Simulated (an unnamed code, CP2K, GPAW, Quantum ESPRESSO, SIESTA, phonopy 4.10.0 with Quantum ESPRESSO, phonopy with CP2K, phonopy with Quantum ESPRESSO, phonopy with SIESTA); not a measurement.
## LiTi (Pm-3m): frozen phonons in the unit cell

Aim: the zone-centre modes of LiTi (Pm-3m) from the forces on displaced atoms, in more than one program.

Main program and level: Quantum ESPRESSO 7.5; DFT LDA, scalar-relativistic, plane waves, PseudoDojo norm-conserving pseudopotentials (first level).

The structure was built from a prototype and need not be the compound's stable phase.

### Step 1. Set-up

The structure is cubic, space group Pm-3m (No. 221). Conventional cell: a = 3.319 Å, b = 3.319 Å, c = 3.319 Å, α = 90.00°, β = 90.00°, γ = 90.00°. Nearest to Li lie 8 Ti at 2.87 Å. Ti has 8 Li at 2.87 Å nearest. Farther neighbours are not listed.

Coordinates:

```cif
data_structure
_symmetry_space_group_name_H-M 'P 1'
_symmetry_Int_Tables_number 1
_cell_length_a 3.3194
_cell_length_b 3.3194
_cell_length_c 3.3194
_cell_angle_alpha 90.000
_cell_angle_beta 90.000
_cell_angle_gamma 90.000
_cell_volume 36.57
loop_
_atom_site_label
_atom_site_type_symbol
_atom_site_fract_x
_atom_site_fract_y
_atom_site_fract_z
_atom_site_occupancy
Li1 Li 0.00000 0.00000 0.00000 1
Ti2 Ti 0.50000 0.50000 0.50000 1
```

### Step 2. A probe with smearing

A cheap run with smearing and empty bands tells whether the crystal has a gap, which sets the smearing width and the k meshes later on.

This step: DFT LDA, scalar-relativistic, plane waves, PAW (unnamed code).

input.yaml

```yaml
crystal:
  lattice:
    - [3.31941418, 0.0, 0.0]
    - [0.0, 3.31941418, 0.0]
    - [0.0, 0.0, 3.31941418]
  atoms:
    - { symbol: Li, position: [0.0, 0.0, 0.0] }
    - { symbol: Ti, position: [0.5, 0.5, 0.5] }
kpoints:
  mp_grid: { grid: [6, 6, 6] }
hamiltonian:
  xc: lda
scf:
  occupations: { method: gaussian, width: 0.1 }
output:
  forces: true
  stress: true
  eigenvalues: true
```

Run with:

```bash
$ dft run input.yaml --threads 2 --pin off --max-ram 5120MiB --backend cpu --events-out ev --progress --plain --runs-dir out
```

Numbers of over 12 decimals in the logs are rounded to 6 here.

What it wrote:

```text
Engine: dft, x86_64-unknown-linux-gnu
Pseudopotentials: kind: paw
Pseudopotential: Li, paw, valence charge 3, recommended cutoff 420 eV (normal), Li.paw
Pseudopotential: Ti, paw, valence charge 12, recommended cutoff 420 eV (normal), Ti.paw
Functional definition: SPW92
  exchange = slater_x
  correlation = pw_c
Crystal: 2 atoms, lattice volume = 36.575 Å³
Basis set: ecut = 420 eV, 739 PW (Γ)
Bands: 12, of which v1, the nominal top of the filled ones, is band 8 counted from 1 (7 counted from 0)
Symmetry: 48 space group operations
Space group: Pm-3m (ITA 221), of the structure as read, at distance tolerance 3.3e-5 Å
k-points: 20 of 216
Non-local potential: Li, projectors of the file, l = 0: 3, l = 1: 2, l = 2: 1
Non-local potential: Ti, projectors of the file, l = 0: 3, l = 1: 2, l = 2: 3, l = 3: 1
PAW form: soft (Blöchl's): semilocal exchange-correlation on the pseudo side does not see the compensation charge
[...]
E_ewald      = -1066.815749
  E_core_change = 0.325950  (= ΣΔE_core)
  E_smearing   = -0.026328  (= −TS)
  E_closure    = 0.000000  (closes the sum)
  Σ components = -2650.617948   (vs F -2650.617948, Δ=0.00e0)
--- Forces (eV/Å), atoms counted from 1 ---
  atom   1  Li    -0.00000000     0.00000000     0.00000000
  atom   2  Ti     0.00000000    -0.00000000    -0.00000000
  max |Σ_I F_I| component: 5.00e-29 eV/Å
--- Stress (GPa, compression-positive) ---
       -9.330060       0.000000       0.000000
        0.000000      -9.330060       0.000000
       -0.000000       0.000000      -9.330060
  P = ⅓ Tr σ = -9.3301 GPa (-93.301 kbar)
--- Band table (eV; the first three rows and the last of 20) ---
  k-point 0: bands = [... 4 lower, -26.6713, 1.7538, 5.9285, 5.9285, 8.1673, 8.1673, 8.1673, 13.1274]
  k-point 1: bands = [... 4 lower, -26.6692, 2.0991, 5.9815, 6.0190, 7.8850, 7.8850, 8.1875, 11.6819]
  k-point 2: bands = [... 4 lower, -26.6651, 2.9810, 5.9190, 6.2102, 7.4227, 7.4227, 8.2283, 9.8620]
  k-point 19: bands = [... 4 lower, -26.7473, 5.3928, 5.3928, 5.3928, 8.7835, 8.7835, 11.1762, 11.1762]
[key lines of the parts left out:]
SCF converged after 6 iterations
Free energy (F): -2650.617948 eV
Fermi energy:    6.352476 eV
```

It took 0.34 s on 2 threads of Intel Xeon Platinum 8488C (Sapphire Rapids), shared host; peak memory 0.32 GiB.

Numbers from this step:

| Property | Result |
| --- | --- |
| pressure | -9.330 GPa |
| volume per atom | 18.29 Å³ |
| gap on the k-mesh | 0 eV |

No gap opens on this mesh, so smearing is kept; the start stands at -9.3 GPa.

### Step 3. Relaxing the cell, Quantum ESPRESSO LDA

A level has its own equilibrium cell, which is sought here; levels that aren't relaxed below take the first one's cell. Plane waves with PseudoDojo NC potentials: the basis doesn't move with the atoms and converges with the cutoff.

This step: DFT LDA, scalar-relativistic, plane waves, PseudoDojo norm-conserving pseudopotentials (Quantum ESPRESSO 7.5).

relax.py

```python
import os
import numpy as np
from ase.io import read, write
from ase.calculators.espresso import Espresso, EspressoProfile
from ase.constraints import FixSymmetry
from ase.optimize import BFGS
from ase.filters import FrechetCellFilter

def calculator(label):
    return Espresso(profile=EspressoProfile(command='mpirun -n 2 pw.x -nk 2', pseudo_dir=os.path.abspath('pseudo')), directory=label,
                    pseudopotentials={'Li': 'Li.upf', 'Ti': 'Ti.upf'}, kpts=(12, 12, 12),
                    input_data=dict(ecutwfc=88.0, ecutrho=352.0, occupations='smearing', smearing='fd', degauss=0.00735, conv_thr=1e-10,
                                    mixing_beta=0.7, electron_maxstep=200, tprnfor=True, tstress=True))

atoms = read('POSCAR')
atoms.set_constraint(FixSymmetry(atoms, symprec=1e-3))
atoms.calc = calculator('relax')
opt = BFGS(FrechetCellFilter(atoms), trajectory='relax.traj')
if not opt.run(fmax=0.002, steps=80):
    raise RuntimeError('relaxation not converged')
print('cell', atoms.cell.cellpar().round(4), 'volume per atom', round(atoms.get_volume() / len(atoms), 4))
```

POSCAR

```
Li Ti
 1.0000000000000000
     3.3194141799999999    0.0000000000000000    0.0000000000000000
     0.0000000000000000    3.3194141799999999    0.0000000000000000
     0.0000000000000000    0.0000000000000000    3.3194141799999999
 Li  Ti 
   1   1
Direct
  0.0000000000000000  0.0000000000000000  0.0000000000000000
  0.4999999999999999  0.4999999999999999  0.4999999999999999
```

Run with:

```bash
$ python relax.py
```

What it wrote:

```text
[clock times left out]
Step          Energy          fmax
BFGS:    0    -1807.248236        1.051239
BFGS:    1    -1807.293540        0.959792
BFGS:    2    -1807.471968        0.298666
BFGS:    3    -1807.485534        0.051885
BFGS:    4    -1807.485978        0.002107
BFGS:    5    -1807.485979        0.000136
cell [ 3.0935  3.0935  3.0935 90.     90.     90.    ] volume per atom 14.8013
```

Step by step:

```csv
step,energy less that of the first step (eV),volume (Å³)
1,0.0000,36.57
2,-0.0453,35.76
3,-0.2237,28.23
4,-0.2373,29.86
5,-0.2377,29.61
6,-0.2377,29.60
```

```csv
"conventional cell, symmetrised",before,after,change
a (Å),3.319,3.093,-6.8 %
b (Å),3.319,3.093,-6.8 %
c (Å),3.319,3.093,-6.8 %
volume (Å³/atom),18.29,14.80,-19.1 %
```

The relaxed structure:

```xyz
2
Lattice="3.0935 0.0000 0.0000 0.0000 3.0935 0.0000 0.0000 0.0000 3.0935" Properties=species:S:1:pos:R:3 pbc="T T T"
Li    0.0000    0.0000    0.0000
Ti    1.5467    1.5467    1.5467
```

Worked out from the results:

- volume per atom: 14.80 Å³

The cutoff is raised for this step, since the stress converges more slowly than the forces and a low one would shrink the cell.

### Step 4. Forces on displaced atoms, Quantum ESPRESSO LDA (own cell)

At the zone centre all cells move alike, so single atoms of the unit cell are moved, by 0.02 Å along the few directions that symmetry leaves unlike.

forces.py

```python
import os
import numpy as np
from ase.io import read, write
from ase.calculators.espresso import Espresso, EspressoProfile
from glob import glob

def calculator(label):
    return Espresso(profile=EspressoProfile(command='mpirun -n 2 pw.x -nk 2', pseudo_dir=os.path.abspath('pseudo')), directory=label,
                    pseudopotentials={'Li': 'Li.upf', 'Ti': 'Ti.upf'}, kpts=(12, 12, 12),
                    input_data=dict(ecutwfc=76.0, ecutrho=304.0, occupations='smearing', smearing='fd', degauss=0.00735, conv_thr=1e-10,
                                    mixing_beta=0.7, electron_maxstep=200, tprnfor=True, tstress=False))

forces = []
for name in sorted(glob('POSCAR-*')):
    atoms = read(name, format='vasp')
    atoms.calc = calculator(name.replace('POSCAR', 'disp'))
    forces.append(atoms.get_forces())
    print(name, 'energy', round(atoms.get_potential_energy(), 6), 'eV  largest force', round(float(abs(forces[-1]).max()), 5), 'eV/A', flush=True)
np.save('forces.npy', np.array(forces))
```

POSCAR

```
Li Ti
 1.0000000000000000
     3.0934529000000008    0.0000000000000000    0.0000000000000000
     0.0000000000000000    3.0934529000000008    0.0000000000000000
     0.0000000000000000    0.0000000000000000    3.0934529000000008
 Li  Ti 
   1   1
Direct
  0.0000000000000000  0.0000000000000000  0.0000000000000000
  0.5000000000000000  0.5000000000000000  0.5000000000000000
```

displace.py

```python
import phonopy
from phonopy.interface.calculator import read_crystal_structure, write_supercells_with_displacements

cell, info = read_crystal_structure('POSCAR', interface_mode='vasp')
ph = phonopy.Phonopy(cell, supercell_matrix=[1, 1, 1], primitive_matrix='P')
ph.generate_displacements(distance=0.02)
write_supercells_with_displacements('vasp', ph.supercell, ph.supercells_with_displacements)
ph.save('phonopy_disp.yaml')
print(len(ph.supercells_with_displacements), 'displaced supercells of', len(ph.supercell), 'atoms')
```

Run with:

```bash
$ python displace.py
$ python forces.py
```

What it wrote:

```text
POSCAR-001 energy -1807.484111 eV  largest force 0.08617 eV/A
POSCAR-002 energy -1807.484111 eV  largest force 0.08617 eV/A
```

The largest force component is 0.086 eV/Å.

### Step 5. From forces to phonons, Quantum ESPRESSO LDA (own cell)

Forces over shifts give the constants, symmetry fills in the rest, and the drift of the forces is removed so that the acoustic modes vanish at Γ.

phonons.py

```python
import numpy as np
import phonopy

ph = phonopy.load('phonopy_disp.yaml', produce_fc=False, is_nac=False)
f = np.load('forces.npy')
ph.forces = f - f.mean(axis=1, keepdims=True)
ph.produce_force_constants()
ph.symmetrize_force_constants()
ph.run_qpoints([[0, 0, 0]])
print('THz', np.round(ph.qpoints.frequencies[0], 3))
ph.set_irreps([0, 0, 0], degeneracy_tolerance=0.05)
ph.show_irreps()
```

Run with:

```bash
$ python phonons.py
```

What it wrote:

```text
THz [-0.    -0.     0.    13.179 13.179 13.179]

-------------------------------
  Irreducible representations
-------------------------------
q-point: [0. 0. 0.]
Point group: m-3m
Point group at q-point: m-3m

Original rotation matrices:

     1         2         3         4         5         6
 --------  --------  --------  --------  --------  --------
  1  0  0  -1  0  0   0 -1  0   0  1  0  -1  0  0   1  0  0
  0  1  0   0 -1  0   1  0  0  -1  0  0   0 -1  0   0  1  0
  0  0  1   0  0 -1   0  0  1   0  0 -1   0  0  1   0  0 -1

     7         8         9        10        11        12
 --------  --------  --------  --------  --------  --------
  0  1  0   0 -1  0   1  0  0  -1  0  0   0 -1  0   0  1  0
 -1  0  0   1  0  0   0 -1  0   0  1  0  -1  0  0   1  0  0
  0  0  1   0  0 -1   0  0 -1   0  0  1   0  0 -1   0  0  1

    13        14        15        16        17        18
 --------  --------  --------  --------  --------  --------
 -1  0  0   1  0  0   0  1  0   0 -1  0   0  0  1   0  0 -1
  0  1  0   0 -1  0   1  0  0  -1  0  0   1  0  0  -1  0  0
  0  0 -1   0  0  1   0  0 -1   0  0  1   0  1  0   0 -1  0

    19        20        21        22        23        24
 --------  --------  --------  --------  --------  --------
  0  0  1   0  0 -1   0  0  1   0  0 -1   0  0  1   0  0 -1
  0 -1  0   0  1  0  -1  0  0   1  0  0   0  1  0   0 -1  0
  1  0  0  -1  0  0   0 -1  0   0  1  0  -1  0  0   1  0  0

    25        26        27        28        29        30
 --------  --------  --------  --------  --------  --------
  0  0 -1   0  0  1   0  0 -1   0  0  1   0  0 -1   0  0  1
  1  0  0  -1  0  0   0 -1  0   0  1  0  -1  0  0   1  0  0
  0 -1  0   0  1  0  -1  0  0   1  0  0   0  1  0   0 -1  0

    31        32        33        34        35        36
 --------  --------  --------  --------  --------  --------
  0  0 -1   0  0  1   0  1  0   0 -1  0   1  0  0  -1  0  0
[...]
37        38        39        40        41        42
 --------  --------  --------  --------  --------  --------
[...]
43        44        45        46        47        48
 --------  --------  --------  --------  --------  --------
[...]
Transformation matrix:

 1.000  0.000  0.000
 0.000  1.000  0.000
 0.000  0.000  1.000

Rotation matrices after transformation matrix:

     E         i        C4        S4       C4^2       sgh
 --------  --------  --------  --------  --------  --------
[...]
C4        S4       C4^2       sgh       C2        sgd
 --------  --------  --------  --------  --------  --------
[...]
C4^2       sgh       C2        sgd       C3        S6
 --------  --------  --------  --------  --------  --------
[...]
C2        sgd       C3        S6        C4        S4
 --------  --------  --------  --------  --------  --------
[...]
C3        S6        C2        sgd       C3        S6
 --------  --------  --------  --------  --------  --------
[...]
C4        S4        C3        S6        C4        S4
 --------  --------  --------  --------  --------  --------
[...]
0  1  0   0 -1  0   0  0  1   0  0 -1   0  0  1   0  0 -1
  1  0  0  -1  0  0   1  0  0  -1  0  0   0 -1  0   0  1  0

    C3        S6        C2        sgd       C3        S6
 --------  --------  --------  --------  --------  --------
  0 -1  0   0  1  0  -1  0  0   1  0  0   0 -1  0   0  1  0
  0  0  1   0  0 -1   0  0  1   0  0 -1   0  0 -1   0  0  1
 -1  0  0   1  0  0   0  1  0   0 -1  0   1  0  0  -1  0  0

    C2        sgd       C3        S6        C4        S4
 --------  --------  --------  --------  --------  --------
 -1  0  0   1  0  0   0  1  0   0 -1  0   1  0  0  -1  0  0
  0  0 -1   0  0  1   0  0 -1   0  0  1   0  0 -1   0  0  1
  0 -1  0   0  1  0  -1  0  0   1  0  0   0  1  0   0 -1  0

Character table:

  1 (  -0.000): T1u
    ( 3,   0.0) ( 3, 180.0) ( 1,   0.0) ( 1, 180.0) ( 1, 180.0) ( 1,   0.0)
    ( 1,   0.0) ( 1, 180.0) ( 1, 180.0) ( 1,   0.0) ( 1, 180.0) ( 1,   0.0)
    ( 1, 180.0) ( 1,   0.0) ( 1, 180.0) ( 1,   0.0) ( 0,   0.0) ( 0,   0.0)
    ( 1, 180.0) ( 1,   0.0) ( 0,   0.0) ( 0,   0.0) ( 1,   0.0) ( 1, 180.0)
    ( 0,   0.0) ( 0,   0.0) ( 1, 180.0) ( 1,   0.0) ( 0,   0.0) ( 0,   0.0)
    ( 1,   0.0) ( 1, 180.0) ( 0,   0.0) ( 0,   0.0) ( 1,   0.0) ( 1, 180.0)
    ( 0,   0.0) ( 0,   0.0) ( 1, 180.0) ( 1,   0.0) ( 0,   0.0) ( 0,   0.0)
    ( 1, 180.0) ( 1,   0.0) ( 0,   0.0) ( 0,   0.0) ( 1,   0.0) ( 1, 180.0)

  4 (  13.179): T1u
    ( 3,   0.0) ( 3, 180.0) ( 1,   0.0) ( 1, 180.0) ( 1, 180.0) ( 1,   0.0)
    ( 1,   0.0) ( 1, 180.0) ( 1, 180.0) ( 1,   0.0) ( 1, 180.0) ( 1,   0.0)
    ( 1, 180.0) ( 1,   0.0) ( 1, 180.0) ( 1,   0.0) ( 0,   0.0) ( 0,   0.0)
    ( 1, 180.0) ( 1,   0.0) ( 0,   0.0) ( 0,   0.0) ( 1,   0.0) ( 1, 180.0)
    ( 0,   0.0) ( 0,   0.0) ( 1, 180.0) ( 1,   0.0) ( 0,   0.0) ( 0,   0.0)
    ( 1,   0.0) ( 1, 180.0) ( 0,   0.0) ( 0,   0.0) ( 1,   0.0) ( 1, 180.0)
    ( 0,   0.0) ( 0,   0.0) ( 1, 180.0) ( 1,   0.0) ( 0,   0.0) ( 0,   0.0)
    ( 1, 180.0) ( 1,   0.0) ( 0,   0.0) ( 0,   0.0) ( 1,   0.0) ( 1, 180.0)
```

Numbers from this step:

| Property | Result |
| --- | --- |
| highest optical zone-centre mode (no LO-TO term) | 439.6 cm⁻¹ |
| lowest optical zone-centre mode | 439.6 cm⁻¹ |

No LO-TO term; unit eigenvectors of the mass-weighted matrix. The modes at Γ (shares of kinetic energy by element, %):

```csv
mode,frequency (cm⁻¹),symmetry,Li %,Ti %
1,0.0,T1u,13,87
2,0.0,T1u,13,87
3,0.0,T1u,13,87
4,439.6,T1u,87,13
5,439.6,T1u,87,13
6,439.6,T1u,87,13
```

Displacements in mode 5 (439.6 cm⁻¹), the largest set to 1:
```
Li1  0.00  1.00  0.00
Ti2  0.00 -0.15  0.00
```

The lowest optical mode at Γ lies at 440 cm⁻¹.

### Step 6. The level's own cell, SIESTA LDA DZP

A level has its own equilibrium cell, which is sought here; levels that aren't relaxed below take the first one's cell. Strictly confined atomic orbitals (DZP) keep the basis small; forces then carry an error of the basis and a ripple from the real-space grid.

This step: DFT LDA, numerical atomic orbitals (DZP), PseudoDojo norm-conserving pseudopotentials converted to PSML (SIESTA 5.4.2).

relax.py

```python
import os
import numpy as np
from ase.io import read, write
from ase.units import Rydberg
from ase.calculators.siesta import Siesta
from ase.calculators.siesta.parameters import Species
from ase.constraints import FixSymmetry
from ase.optimize import BFGS
from ase.filters import FrechetCellFilter

def calculator(label):
    return Siesta(label='siesta', directory=label, command='mpirun -n 2 siesta < PREFIX.fdf > PREFIX.out', xc='PW92', basis_set='DZP',
                  energy_shift=0.005 * Rydberg, mesh_cutoff=800 * Rydberg, spin='non-polarized', pseudo_path=os.path.abspath('pseudo'), symlink_pseudos=True,
                  species=[Species(symbol=e, basis_set='DZP', pseudopotential=e + '.psml') for e in ['Li', 'Ti']],
                  fdf_arguments={'kgrid.MonkhorstPack': ['14 0 0 0.0', '0 14 0 0.0', '0 0 14 0.0'], 'SCF.DM.Tolerance': 1e-6, 'MaxSCFIterations': 200, 'SCF.MustConverge': True,
                                 'ElectronicTemperature': '0.1 eV', 'SCF.Mixer.Weight': 0.2, 'SCF.Mixer.History': 8, 'Diag.ParallelOverK': True, 'PAO.Polarization.NonPerturbative': True,
                                 'Grid.CellSampling': ['0.5 0.5 0.0', '0.5 0.0 0.5', '0.0 0.5 0.5']})

atoms = read('POSCAR')
atoms.set_constraint(FixSymmetry(atoms, symprec=1e-3))
atoms.calc = calculator('relax')
opt = BFGS(FrechetCellFilter(atoms), trajectory='relax.traj')
if not opt.run(fmax=0.002, steps=80):
    raise RuntimeError('relaxation not converged')
print('cell', atoms.cell.cellpar().round(4), 'volume per atom', round(atoms.get_volume() / len(atoms), 4))
```

POSCAR is that of step 4.

Run with:

```bash
$ python relax.py
```

What it wrote:

```text
[clock times left out]
Step          Energy          fmax
BFGS:    0    -1806.987692        0.046773
BFGS:    1    -1806.987781        0.041032
BFGS:    2    -1806.988067        0.001713
cell [ 3.085  3.085  3.085 90.    90.    90.   ] volume per atom 14.6809
```

The steps of the relaxation:

```csv
step,energy less that of the first step (eV),volume (Å³)
1,0.0000,29.60
2,-0.0001,29.57
3,-0.0004,29.36
```

```csv
"conventional cell, symmetrised",before,after,change
a (Å),3.093,3.085,-0.3 %
b (Å),3.093,3.085,-0.3 %
c (Å),3.093,3.085,-0.3 %
volume (Å³/atom),14.80,14.68,-0.8 %
```

Final coordinates:

```xyz
2
Lattice="3.0850 0.0000 0.0000 0.0000 3.0850 0.0000 0.0000 0.0000 3.0850" Properties=species:S:1:pos:R:3 pbc="T T T"
Li    0.0000    0.0000    0.0000
Ti    1.5425    1.5425    1.5425
```

Worked out from the results:

| Property | Result |
| --- | --- |
| volume per atom | 14.68 Å³ |

Its volume is 0.8 % below that of the first level.

### Step 7. Forces on displaced atoms, SIESTA LDA DZP (own cell)

forces.py

```python
import os
import numpy as np
from ase.io import read, write
from ase.units import Rydberg
from ase.calculators.siesta import Siesta
from ase.calculators.siesta.parameters import Species
from glob import glob

def calculator(label):
    return Siesta(label='siesta', directory=label, command='mpirun -n 2 siesta < PREFIX.fdf > PREFIX.out', xc='PW92', basis_set='DZP',
                  energy_shift=0.005 * Rydberg, mesh_cutoff=800 * Rydberg, spin='non-polarized', pseudo_path=os.path.abspath('pseudo'), symlink_pseudos=True,
                  species=[Species(symbol=e, basis_set='DZP', pseudopotential=e + '.psml') for e in ['Li', 'Ti']],
                  fdf_arguments={'kgrid.MonkhorstPack': ['14 0 0 0.0', '0 14 0 0.0', '0 0 14 0.0'], 'SCF.DM.Tolerance': 1e-6, 'MaxSCFIterations': 200, 'SCF.MustConverge': True,
                                 'ElectronicTemperature': '0.1 eV', 'SCF.Mixer.Weight': 0.2, 'SCF.Mixer.History': 8, 'Diag.ParallelOverK': True, 'PAO.Polarization.NonPerturbative': True,
                                 'Grid.CellSampling': ['0.5 0.5 0.0', '0.5 0.0 0.5', '0.0 0.5 0.5']})

forces = []
for name in sorted(glob('POSCAR-*')):
    atoms = read(name, format='vasp')
    atoms.calc = calculator(name.replace('POSCAR', 'disp'))
    forces.append(atoms.get_forces())
    print(name, 'energy', round(atoms.get_potential_energy(), 6), 'eV  largest force', round(float(abs(forces[-1]).max()), 5), 'eV/A', flush=True)
np.save('forces.npy', np.array(forces))
```

POSCAR

```
Li Ti
 1.0000000000000000
     3.0850441000000015    0.0000000000000000    0.0000000000000000
     0.0000000000000000    3.0850441000000015    0.0000000000000000
     0.0000000000000000    0.0000000000000000    3.0850441000000015
 Li  Ti 
   1   1
Direct
  0.0000000000000000  0.0000000000000000  0.0000000000000000
  0.5000000000000000  0.5000000000000000  0.5000000000000000
```

displace.py is that of step 4.

Run with:

```bash
$ python displace.py
$ python forces.py
```

What it wrote:

```text
POSCAR-001 energy -1806.90278 eV  largest force 0.08717 eV/A
POSCAR-002 energy -1806.902775 eV  largest force 0.08717 eV/A
```

Worked out from the results:

```
net force left over, by displaced cell : 1.70e-4, 5.10e-4 eV/Å
```

The largest force component is 0.087 eV/Å.

(Part 1 of 2 ends here.)

[Host names and launcher messages were left out of these logs when they were recorded.]

[Logs are printed without paths, hosts, clocks, repeated set-up lines and the standing remarks that a program may print on its own settings, such as how far it seeks lower states.]

[Hosts, paths, dates, database ids (printed as entryN), source tags and the programs' standing remarks are cut or masked in the printed files.]
